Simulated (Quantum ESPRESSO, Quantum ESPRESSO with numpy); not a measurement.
# Band extrema and thermoelectric coefficients of SnCl2 (invented, CdI2 type)

Aim: where do the bands of SnCl2 (invented, CdI2 type) have their extrema, how heavy are electrons and holes, and what Seebeck coefficient follows?

Calculated with Quantum ESPRESSO 7.5; DFT PBEsol, scalar-relativistic, plane waves, PseudoDojo norm-conserving pseudopotentials.

This is a report of a sequence of runs, with most program output left out.

**1. The starting structure**

It takes space group P-3m1 (No. 164, trigonal). Conventional cell: a = 3.903 Å, b = 3.903 Å, c = 6.487 Å, α = 90.00°, β = 90.00°, γ = 120.00°. Nearest to Sn lie 6 Cl at 2.76 Å. Cl has 3 Sn at 2.76 Å nearest. Farther neighbours and most contacts between anions are not listed.

**2. A first look on a coarse mesh**

A coarse mesh with broad smearing shows cheaply whether there is a gap and how far the cell is from rest. The later settings follow from it.

Contents of probe.in:

```
&CONTROL
  calculation = 'scf'
  prefix      = 'x'
  outdir      = './tmp'
  pseudo_dir  = './pseudo'
  tprnfor     = .true.
  tstress     = .true.
  verbosity   = 'high'
/
&SYSTEM
  ibrav       = 0
  nat         = 3
  ntyp        = 2
  ecutwfc     = 72.0
  occupations = 'smearing'
  smearing    = 'gaussian'
  degauss     = 0.01
/
&ELECTRONS
  conv_thr         = 1.0d-07
  mixing_beta      = 0.7
  electron_maxstep = 100
/
ATOMIC_SPECIES
 Sn    118.7100  Sn.upf
 Cl     35.4500  Cl.upf
CELL_PARAMETERS angstrom
     3.903230287    0.000000000    0.000000000
    -1.951615144    3.380296586    0.000000000
     0.000000000    0.000000000    6.486970000
ATOMIC_POSITIONS crystal
 Sn     0.000000000   0.000000000   0.000000000
 Cl     0.333333333   0.666666667   0.245644000
 Cl     0.666666667   0.333333333   0.754356000
K_POINTS automatic
 6 6 4 0 0 0
```

Run with:

```
$ OMP_NUM_THREADS=1 mpirun -n 4 pw.x -nk 4 -in probe.in > probe.out
```

The job ended after 9.9 s (4 MPI ranks of Arm Neoverse V1, shared host; peak memory 0.09 GiB; 39 s of CPU time).

Numbers from this step:

| Item | Value |
| --- | --- |
| free energy | -3032.5725 eV |
| energy per atom | -1010.8575 eV |
| volume per atom | 28.53 Å³ |
| pressure | 4.355 GPa |
| gap on the ground-state mesh | 2.254 eV |

Force by atom:

```csv
atom,x (eV/Å),y (eV/Å),z (eV/Å),size
Sn1,0.000,0.000,0.000,0.000
Cl2,0.000,0.000,0.474,0.474
Cl3,0.000,0.000,-0.474,0.474
```

The cell starts compressed (4.4 GPa), and the mesh shows a gap of 2.25 eV.

**3. Relaxation**

Gaps and masses hang on the geometry, which is therefore relaxed at this level first.

Contents of relax.in:

```
&CONTROL
  calculation   = 'vc-relax'
  prefix        = 'x'
  outdir        = './tmp'
  pseudo_dir    = './pseudo'
  tprnfor       = .true.
  tstress       = .true.
  forc_conv_thr = 2.0d-05
  etot_conv_thr = 1.0d-07
  nstep         = 40
/
&SYSTEM
  ibrav       = 0
  nat         = 3
  ntyp        = 2
  ecutwfc     = 72.0
  occupations = 'fixed'
  nbnd        = 16
/
&ELECTRONS
  conv_thr         = 1.0d-11
  mixing_beta      = 0.7
  electron_maxstep = 100
/
&IONS
/
&CELL
  press_conv_thr = 0.1
/
ATOMIC_SPECIES
 Sn    118.7100  Sn.upf
 Cl     35.4500  Cl.upf
CELL_PARAMETERS angstrom
     3.903230287    0.000000000    0.000000000
    -1.951615144    3.380296586    0.000000000
     0.000000000    0.000000000    6.486970000
ATOMIC_POSITIONS crystal
 Sn     0.000000000   0.000000000   0.000000000
 Cl     0.333333333   0.666666667   0.245644000
 Cl     0.666666667   0.333333333   0.754356000
K_POINTS automatic
 9 9 4 0 0 0
```

Run with:

```
$ OMP_NUM_THREADS=1 mpirun -n 4 pw.x -nk 4 -in relax.in > relax.out
```

The job ended after 7.1 min (4 MPI ranks; peak memory 0.11 GiB).

Step by step (22 of 26):

```csv
step,energy less that of the first step (eV),largest force (eV/Å),volume (Å³)
1,0.0000,0.4722,85.59
2,-0.0535,0.2589,87.50
3,-0.0892,0.0648,89.53
5,-0.1159,0.1951,93.20
6,-0.1230,0.2129,94.19
7,-0.1334,0.1956,95.38
8,-0.1427,0.1176,96.17
9,-0.1461,0.0419,95.78
11,-0.1469,0.0102,95.15
12,-0.1469,0.0105,95.09
13,-0.1469,0.0106,95.03
14,-0.1470,0.0106,94.93
15,-0.1470,0.0105,94.81
16,-0.1471,0.0103,94.66
18,-0.1473,0.0091,94.18
19,-0.1474,0.0079,93.79
20,-0.1476,0.0057,93.25
21,-0.1477,0.0017,92.56
22,-0.1477,0.0003,92.59
24,-0.1478,0.0001,92.78
25,-0.1478,0.0000,92.79
26,-0.1543,0.0000,92.79
```

```csv
"conventional cell, symmetrised",before,after,change
a (Å),3.903,4.172,+6.9 %
b (Å),3.903,4.172,+6.9 %
c (Å),6.487,6.155,-5.1 %
volume (Å³/atom),28.53,30.93,+8.4 %
```

Final coordinates:

```
Sn Cl
1.0
     4.17222    0.00000    0.00000
    -2.08611    3.61325    0.00000
     0.00000    0.00000    6.15484
Sn Cl
1 2
Cartesian
  0.0000 0.0000 0.0000
  0.0000 2.4088 1.5095
  2.0861 1.2044 4.6453
```

This step gave:

```yaml
free_energy: -3032.7269 eV
energy_per_atom: -1010.9090 eV
volume_per_atom: 30.93 Å³
pressure: 0.2097 GPa
gap_on_the_ground_state_mesh: 2.057 eV
```

The relaxation ends with a largest force of 1.5e-5 eV/Å.

**4. Ground state**

The self-consistent density of the unstrained cell, on which its band runs build.

Contents of scf.in:

```
&CONTROL
  calculation = 'scf'
  prefix      = 'x'
  outdir      = './tmp'
  pseudo_dir  = './pseudo'
  tprnfor     = .true.
  tstress     = .true.
/
&SYSTEM
  ibrav       = 0
  nat         = 3
  ntyp        = 2
  ecutwfc     = 72.0
  occupations = 'fixed'
  nbnd        = 16
/
&ELECTRONS
  conv_thr         = 1.0d-12
  mixing_beta      = 0.7
  electron_maxstep = 100
/
ATOMIC_SPECIES
 Sn    118.7100  Sn.upf
 Cl     35.4500  Cl.upf
CELL_PARAMETERS angstrom
     4.172219338    0.000000000    0.000000000
    -2.086109669    3.613247937    0.000000000
     0.000000000    0.000000000    6.154835671
ATOMIC_POSITIONS crystal
 Sn     0.000000000   0.000000000   0.000000000
 Cl     0.333333333   0.666666667   0.245256746
 Cl     0.666666667   0.333333333   0.754743254
K_POINTS automatic
 9 9 4 0 0 0
```

Run with:

```
$ OMP_NUM_THREADS=1 mpirun -n 4 pw.x -nk 4 -in scf.in > scf.out
```

Run time: 27 s. Hardware: 4 MPI ranks; peak memory 0.11 GiB; 1.8 min of CPU time.

At this level the gap is 2.06 eV on the k-mesh of the self-consistent run, which can miss the band edges.

**5. Bands over the whole zone**

A mesh of 18×18×10 points at fixed density shows where the extrema lie and feeds the interpolation.

nscf.in, as its differences from scf.in of step 4:

```diff
@@ -1,3 +1,4 @@
 &CONTROL
-  calculation = 'scf'
+  verbosity = 'high'
+  calculation = 'nscf'
   prefix      = 'x'
@@ -5,6 +6,5 @@
   pseudo_dir  = './pseudo'
-  tprnfor     = .true.
-  tstress     = .true.
 /
 &SYSTEM
+  nbnd = 23
   ibrav       = 0
@@ -14,5 +14,6 @@
   occupations = 'fixed'
-  nbnd        = 16
 /
 &ELECTRONS
+  diago_full_acc = .true.
+  diago_thr_init = 1.0d-9
   conv_thr         = 1.0d-12
@@ -33,2 +34,2 @@
 K_POINTS automatic
- 9 9 4 0 0 0
+ 18 18 10 0 0 0
```

Run with:

```
$ OMP_NUM_THREADS=1 mpirun -n 4 pw.x -nk 4 -in nscf.in > nscf.out
```

Wall time 2.6 min (4 MPI ranks); peak memory 0.09 GiB; 10 min of CPU time.

Numbers from this step:

- gap on the band mesh: 2.057 eV

**6. Bands along a path**

The levels are followed along a path through the zone.

A path through the symmetry points, for the eye.

bands.in, as its differences from nscf.in of step 5:

```diff
@@ -2,3 +2,3 @@
   verbosity = 'high'
-  calculation = 'nscf'
+  calculation = 'bands'
   prefix      = 'x'
@@ -33,3 +33,12 @@
  Cl     0.666666667   0.333333333   0.754743254
-K_POINTS automatic
- 18 18 10 0 0 0
+K_POINTS crystal
+ 75
+   0.000000000  0.000000000  0.000000000 1
+   0.062500000  0.000000000  0.000000000 1
+   0.125000000  0.000000000  0.000000000 1
+   0.187500000  0.000000000  0.000000000 1
+   0.250000000  0.000000000  0.000000000 1
+   0.312500000  0.000000000  0.000000000 1
+   0.375000000  0.000000000  0.000000000 1
+   0.437500000  0.000000000  0.000000000 1
+      [... 67 more points cut here ...]
```

Run with:

```
$ OMP_NUM_THREADS=1 mpirun -n 4 pw.x -nk 4 -in bands.in > bands.out
```

Wall time 39 s (4 MPI ranks); peak memory 0.09 GiB; 2.6 min of CPU time.

Electronic bands along the path, in eV, zero at the Fermi or highest occupied level of the dense run; v1 is the highest filled band, c1 the lowest empty one:

```csv
point,v4,v3,v2,v1,c1,c2,c3,c4
Γ,-2.27,-2.27,-1.72,-1.24,2.26,4.00,4.00,7.26
halfway,-2.82,-2.06,-1.86,-0.36,2.96,3.86,4.36,6.96
M,-3.00,-2.16,-2.08,-0.45,3.04,4.56,4.92,6.14
halfway,-3.01,-2.33,-2.20,-0.32,3.60,4.55,4.83,6.50
K,-3.18,-2.37,-2.37,-0.25,4.41,4.41,4.66,7.09
halfway,-2.47,-2.42,-1.88,-0.27,3.48,3.55,4.53,7.04
Γ,-2.27,-2.27,-1.72,-1.24,2.26,4.00,4.00,7.26
halfway,-2.22,-2.22,-2.18,-0.78,2.16,3.95,3.95,7.58
A,-2.37,-2.19,-2.19,-0.49,2.06,3.90,3.90,8.41
halfway,-2.49,-2.26,-2.18,-0.42,3.00,4.13,4.39,7.10
L,-2.61,-2.25,-2.11,-0.55,3.14,4.67,4.75,6.78
halfway,-3.03,-2.06,-1.96,-0.25,3.52,4.38,4.62,7.28
H,-3.41,-1.93,-1.93,0.00,4.01,4.01,4.54,8.37
halfway,-2.63,-2.15,-2.14,-0.33,3.32,3.93,4.52,7.18
A,-2.37,-2.19,-2.19,-0.49,2.06,3.90,3.90,8.41
jump to L,-2.61,-2.25,-2.11,-0.55,3.14,4.67,4.75,6.78
halfway,-2.85,-2.16,-2.06,-0.53,3.10,4.66,4.79,6.45
M,-3.00,-2.16,-2.08,-0.45,3.04,4.56,4.92,6.14
jump to H,-3.41,-1.93,-1.93,0.00,4.01,4.01,4.54,8.37
halfway,-3.30,-2.13,-2.13,-0.12,4.21,4.21,4.60,7.54
K,-3.18,-2.37,-2.37,-0.25,4.41,4.41,4.66,7.09
```

The path shows an indirect gap of 2.06 eV (valence top at H, conduction bottom at A). The least direct gap is 2.54 eV.

**7. Curvature at the band edges**

Central differences along 13 directions give the curvature at each extremum. Two step lengths are used, which the caption names.

bands.in: that of step 6 with these lines changed.

```diff
@@ -34,11 +34,11 @@
 K_POINTS crystal
- 75
-   0.000000000  0.000000000  0.000000000 1
-   0.062500000  0.000000000  0.000000000 1
-   0.125000000  0.000000000  0.000000000 1
-   0.187500000  0.000000000  0.000000000 1
-   0.250000000  0.000000000  0.000000000 1
-   0.312500000  0.000000000  0.000000000 1
-   0.375000000  0.000000000  0.000000000 1
-   0.437500000  0.000000000  0.000000000 1
-      [... 67 more points cut here ...]
+ 106
+   0.000000000  0.000000000 -0.500000000 1
+   0.026561173 -0.013280587 -0.500000000 1
+   0.000000000  0.023002651 -0.500000000 1
+   0.000000000  0.000000000 -0.460817099 1
+   0.018781586  0.006874537 -0.500000000 1
+   0.018781586 -0.025656123 -0.500000000 1
+   0.018781586 -0.009390793 -0.472293505 1
+   0.018781586 -0.009390793 -0.527706495 1
+      [... 98 more points cut here ...]
```

Run time: 48 s. Hardware: 4 MPI ranks; peak memory 0.09 GiB.

Numbers from this step:

| Property | Result |
| --- | --- |
| gap | 2.057 eV |
| least direct gap at the extrema | 2.544 eV |

Principal masses from central differences at 0.008 and 0.03 1/Å; none where several bands meet, where no mass tensor could be fitted or where the gap at the point is too small for a parabola; 0.04 and 0.08 1/Å away from Γ, extrapolated to zero step, since the plane-wave count jumps with k. Band extrema:

```csv
band,point,k1,k2,k3,valleys in the zone,degeneracy,E - E_VBM (eV),direct gap there (eV),m1 (m_e),m2 (m_e),m3 (m_e),DOS mass of one valley (m_e),conductivity mass (m_e),non-parabolicity (1/eV)
conduction,A,0,0,-0.5,1,1,2.057,2.544,0.387,0.387,1.8,0.646,0.524,-
valence,H,0.3333,0.3333,-0.5,2,1,0,4.009,1.01,1.01,1.69,1.2,1.17,-
```

Cartesian directions of the cell. Directional masses, by row:

```csv
band,point,branch from the edge,offset from the edge (eV),m along 100 (m_e),m along 010 (m_e),m along 001 (m_e),m along 110 (m_e),m along 101 (m_e),m along 011 (m_e),m along 111 (m_e)
conduction,A,1,0,0.387,0.387,1.8,0.387,0.637,0.637,0.524
valence,H,1,0,1.01,1.01,1.69,1.01,1.26,1.26,1.16
```

Band alignment, in eV, zero at the valence-band maximum:

```csv
,energy (eV)
conduction A,2.06
valence H,0.00
```

The refined gap is 2.057 eV, within a few meV of the value on the ground-state mesh.

**8. Transport from the interpolated bands**

Boltzmann transport with one relaxation time: doping only moves the chemical potential, and τ drops out of the Seebeck and Hall coefficients.

This step: DFT PBEsol, scalar-relativistic, plane waves, PseudoDojo norm-conserving pseudopotentials (Quantum ESPRESSO with numpy post-processing).

This step gave:

| Quantity | Value |
| --- | --- |
| hole density-of-states mass at 300 K | 2.11 m_e, all valleys |
| electron density-of-states mass at 300 K | 0.676 m_e, all valleys; rough where light |
| gap used | 2.057 eV |

[end of part 1 of 2]

[Launcher and loader lines and one remark on files are left out of these logs.]

[Logs are printed without paths, hosts, clocks, repeated set-up lines and the standing remarks that a program may print on its own settings, such as how far it seeks lower states.]

[Hosts, paths, dates, database ids (printed as entryN), source tags and the programs' standing remarks are cut or masked in the printed files.]
